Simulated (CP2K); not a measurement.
# Core excitations of aminoacetylene, part 3 of 3

Wanted: line positions and strengths at the N K and C K edges of aminoacetylene.

CP2K 2026.2; core excitations of aminoacetylene by linear-response TDDFT with core-valence separation.

So far. Step 8 (Another functional, C K edge): Against PBEh(45%) in aug-cc-pVTZ, the leading lines move by -5.42 eV (C1, to 275.92) and -5.47 eV (C2, to 277.14); the strength of C1's goes from 0.0503 to 0.0344. The next line of C1 over the strength cut lies 1.00 eV higher, against 1.22. Step 9 (GW2X on another functional, N K edge): Against PBEh(45%) in aug-cc-pVTZ, the leading line moves by +3.20 eV, to 402.01 eV. The next line of N3 over the strength cut lies 1.40 eV higher, against 1.15.

**10. GW2X on another functional, C K edge**

Level of this step: core excitations by linear-response TDDFT with core-valence separation, all-electron GAPW, PBE0, GW2X correction of the core level (CP2K).

Changed: functional from PBEh(45%) to PBE0 and GW2X switched on. The orbitals of the earlier run with this functional and basis are copied in, so most of the SCF is skipped.

run.inp

```
&GLOBAL
  PROJECT mol
  RUN_TYPE ENERGY
  PRINT_LEVEL LOW
  PREFERRED_DIAG_LIBRARY SCALAPACK
&END GLOBAL
&FORCE_EVAL
  &DFT
    BASIS_SET_FILE_NAME EMSL_BASIS_SETS
    POTENTIAL_FILE_NAME POTENTIAL
    AUTO_BASIS RI_XAS MEDIUM
    CHARGE 0
    &MGRID
      CUTOFF 300
      REL_CUTOFF 50
      NGRIDS 5
    &END MGRID
    &QS
      METHOD GAPW
    &END QS
    &POISSON
      PERIODIC NONE
      PSOLVER WAVELET
    &END POISSON
    &SCF
      SCF_GUESS RESTART
      EPS_SCF 1.0E-07
      MAX_SCF 60
    &END SCF
    &XC
      &XC_FUNCTIONAL
        &HYB_GGA_XC_PBEH
        &END HYB_GGA_XC_PBEH
      &END XC_FUNCTIONAL
      &HF
        FRACTION 0.25
        &MEMORY
          MAX_MEMORY 4800
        &END MEMORY
      &END HF
    &END XC
    &XAS_TDP
      &DONOR_STATES
        DEFINE_EXCITED BY_INDEX
        ATOM_LIST 1 2
        STATE_TYPES 1s 1s
        N_SEARCH 3
        LOCALIZE
      &END DONOR_STATES
      TAMM_DANCOFF T
      N_EXCITED 30
      GRID C 150 200
      &KERNEL
        RI_REGION 3
        &XC_FUNCTIONAL
          &HYB_GGA_XC_PBEH
          &END HYB_GGA_XC_PBEH
        &END XC_FUNCTIONAL
        &EXACT_EXCHANGE
          FRACTION 0.25
        &END EXACT_EXCHANGE
      &END KERNEL
      &GW2X
      &END GW2X
    &END XAS_TDP
    &LOCALIZE
    &END LOCALIZE
  &END DFT
  &SUBSYS
    &CELL
      ABC 13 13 13
      PERIODIC NONE
    &END CELL
    &TOPOLOGY
      &CENTER_COORDINATES
      &END CENTER_COORDINATES
    &END TOPOLOGY
    &COORD
      C     1.412191    0.114963    0.352210
      C     0.223967    0.051700    0.109695
      N    -1.114903    0.038168   -0.093315
      H     2.459316    0.164296    0.557559
      H    -1.422593    0.502234   -0.945440
      H    -1.557978   -0.871361    0.019291
    &END COORD
    &KIND C
      BASIS_SET aug-cc-pVTZ
      POTENTIAL ALL
    &END KIND
    &KIND N
      BASIS_SET aug-cc-pVTZ
      POTENTIAL ALL
    &END KIND
    &KIND H
      BASIS_SET aug-cc-pVTZ
      POTENTIAL ALL
    &END KIND
  &END SUBSYS
&END FORCE_EVAL
```

On the command line:

```console
> OMP_NUM_THREADS=2 cp2k.psmp -i run.inp -o run.out
```

Numbers of over 12 decimals in the logs are rounded to 6 here.

Output:

```text
 [... SCF ...]
 Total energy:                                              -132.576242
 [...]
  # Start of calculations for donor state of type 1s for atom   1 of kind C
    The following localized MO(s) have been associated with the donor state(s)
    based on the overlap with the components of a minimal STO basis:
                                             Spin   MO index     overlap(sum)
                                                1          3          1.01856
[...]
4                        0.000007
      Final GW2X shift for this donor MO (eV):  11.531339
    Calculations done:
    First singlet XAS excitation energy (eV):                288.667402
    Ionization potentials for XPS (GW2X):                    290.617084
  !===========================================================================!
  !     End of TDDFPT driven X-rays absorption spectroscopy calculations      !
  !===========================================================================!
 ENERGY| Total FORCE_EVAL ( QS ) energy [hartree]           -131.887918
```

Elapsed: 33 s, on 2 threads of Arm Neoverse V1, shared host; peak memory 2.7 GiB; 58 s of CPU time.

The closing ENERGY line (-131.888 Ha) differs from the SCF total energy (-132.576 Ha); it is printed after the GW2X step and isn't used here.

Against PBEh(45%) in aug-cc-pVTZ, the leading lines move by +6.00 eV (C1, to 287.34) and +6.06 eV (C2, to 288.67). The next line of C1 over the strength cut lies 0.99 eV higher, against 1.22.

```csv
atom,GW2X shift (eV),core ionisation energy (eV),leading line (eV),term value (eV)
C1,11.41,289.26,287.34,1.92
C2,11.53,290.62,288.67,1.95
```

**11. Another basis, N K edge**

Changed: basis from aug-cc-pVTZ to 6-311G**.

run.inp

```
&GLOBAL
  PROJECT mol
  RUN_TYPE ENERGY
  PRINT_LEVEL LOW
  PREFERRED_DIAG_LIBRARY SCALAPACK
&END GLOBAL
&FORCE_EVAL
  &DFT
    BASIS_SET_FILE_NAME EMSL_BASIS_SETS
    POTENTIAL_FILE_NAME POTENTIAL
    AUTO_BASIS RI_XAS MEDIUM
    CHARGE 0
    &MGRID
      CUTOFF 300
      REL_CUTOFF 50
      NGRIDS 5
    &END MGRID
    &QS
      METHOD GAPW
    &END QS
    &POISSON
      PERIODIC NONE
      PSOLVER WAVELET
    &END POISSON
    &SCF
      SCF_GUESS ATOMIC
      EPS_SCF 1.0E-07
      MAX_SCF 60
    &END SCF
    &XC
      &XC_FUNCTIONAL
        &HYB_GGA_XC_PBEH
          _BETA 0.45
        &END HYB_GGA_XC_PBEH
      &END XC_FUNCTIONAL
      &HF
        FRACTION 0.45
        &MEMORY
          MAX_MEMORY 4800
        &END MEMORY
      &END HF
    &END XC
    &XAS_TDP
      &DONOR_STATES
        DEFINE_EXCITED BY_INDEX
        ATOM_LIST 3
        STATE_TYPES 1s
        N_SEARCH 3
        LOCALIZE
      &END DONOR_STATES
      TAMM_DANCOFF T
      N_EXCITED 30
      GRID N 150 200
      &KERNEL
        RI_REGION 3
        &XC_FUNCTIONAL
          &HYB_GGA_XC_PBEH
            _BETA 0.45
          &END HYB_GGA_XC_PBEH
        &END XC_FUNCTIONAL
        &EXACT_EXCHANGE
          FRACTION 0.45
        &END EXACT_EXCHANGE
      &END KERNEL
    &END XAS_TDP
    &LOCALIZE
    &END LOCALIZE
  &END DFT
  &SUBSYS
    &CELL
      ABC 13 13 13
      PERIODIC NONE
    &END CELL
    &TOPOLOGY
      &CENTER_COORDINATES
      &END CENTER_COORDINATES
    &END TOPOLOGY
    &COORD
      C     1.412191    0.114963    0.352210
      C     0.223967    0.051700    0.109695
      N    -1.114903    0.038168   -0.093315
      H     2.459316    0.164296    0.557559
      H    -1.422593    0.502234   -0.945440
      H    -1.557978   -0.871361    0.019291
    &END COORD
    &KIND C
      BASIS_SET 6-311G**
      POTENTIAL ALL
    &END KIND
    &KIND N
      BASIS_SET 6-311G**
      POTENTIAL ALL
    &END KIND
    &KIND H
      BASIS_SET 6-311G**
      POTENTIAL ALL
    &END KIND
  &END SUBSYS
&END FORCE_EVAL
```

Output:

```text
 [... SCF ...]
 Total energy:                                              -132.565495
 [...]
  # Start of calculations for donor state of type 1s for atom   3 of kind N
    The following localized MO(s) have been associated with the donor state(s)
    based on the overlap with the components of a minimal STO basis:
                                             Spin   MO index     overlap(sum)
                                                1          1          0.99854
    The next best overlap for spin 1 is 0.00000 for MO with index    1
    Mulliken population analysis retricted to the associated MO(s) yields:
                                                  Spin  MO index     charge
                                                     1         1      0.999
    Calculations done:
    First singlet XAS excitation energy (eV):                398.339818
  !===========================================================================!
  !     End of TDDFPT driven X-rays absorption spectroscopy calculations      !
  !===========================================================================!
 ENERGY| Total FORCE_EVAL ( QS ) energy [hartree]           -132.565495
```

It took 35 s on 2 threads; peak memory 1.2 GiB; 53 s of CPU time.

For N3 the rule picks another line of the list in the two runs, so no shift is given.

```csv
atom,energy (eV),states,"strength, one atom"
N3 (bonded to C and 2 H),398.34,1,0.0088
,398.91,1,0.0240
,400.15,1,0.0184
,400.48,1,0.0197
```

**12. The N K edge level by level**

```csv
level,exact exchange (%),N3 (eV)
PBEh(45%),45,398.81*
PBEh(60%),60,404.17*
PBEh(45%) + GW2X,45,402.94*
PBEh(60%) + GW2X,60,402.01*
```

Leading lines; a star marks one with a weaker line over the strength cut below it.

**13. The C K edge level by level**

```csv
level,exact exchange (%),C1 (eV),C2 (eV)
PBE0,25,275.92,277.14
PBEh(45%),45,281.34,282.61
PBE0 + GW2X,25,287.34,288.67
PBEh(45%) + GW2X,45,285.74,287.08
```

Leading lines.

**14. Summary of results**

| Property | Result |
| --- | --- |
| N 1s ionisation energy, PBEh(45%) + GW2X | N3 405.25 eV |
| C 1s ionisation energy, PBEh(45%) + GW2X | C1 289.67 and C2 291.04 eV |
| N K edge, leading lines, PBEh(45%) + GW2X | N3 402.94 eV |
| C K edge, leading lines, PBEh(45%) + GW2X | C1 285.74 eV and C2 287.08 eV |

With GW2X the ionisation energy of N3 follows the functional less (405.25 and 405.46 eV) than the term value does (2.31 and 3.45 eV). With GW2X the ionisation energy of C1 follows the functional less (289.26 and 289.67 eV) than the term value does (1.92 and 3.93 eV). At the C K edge the leading line of C1 moves from 275.9 eV (PBE0) to 281.3 eV (PBEh(45%)); with GW2X it lies at 287.3 eV (PBE0) and 285.7 eV (PBEh(45%)). At PBEh(45%) + GW2X the leading lines run from C1 (bonded to C and H) to C2 (bonded to C and N) over 1.34 eV. Lines are vertical, at one geometry, with no vibrational structure. GW2X ionisation energies and lines can be off by 1 to 2 eV either way, and a good line position may hide errors that cancel. These values hold no scalar relativity, about 0.2 eV for N 1s. Rydberg lines, and the discretised continuum above threshold, depend on the basis and the box.

[Banner, clock and machine lines of the logs are left out without a mark of their own.]

[Logs are printed without paths, hosts, clocks, repeated set-up lines and the standing remarks that a program may print on its own settings, such as how far it seeks lower states.]

[Hosts, paths, dates, database ids (printed as entryN), source tags and the programs' standing remarks are cut or masked in the printed files.]
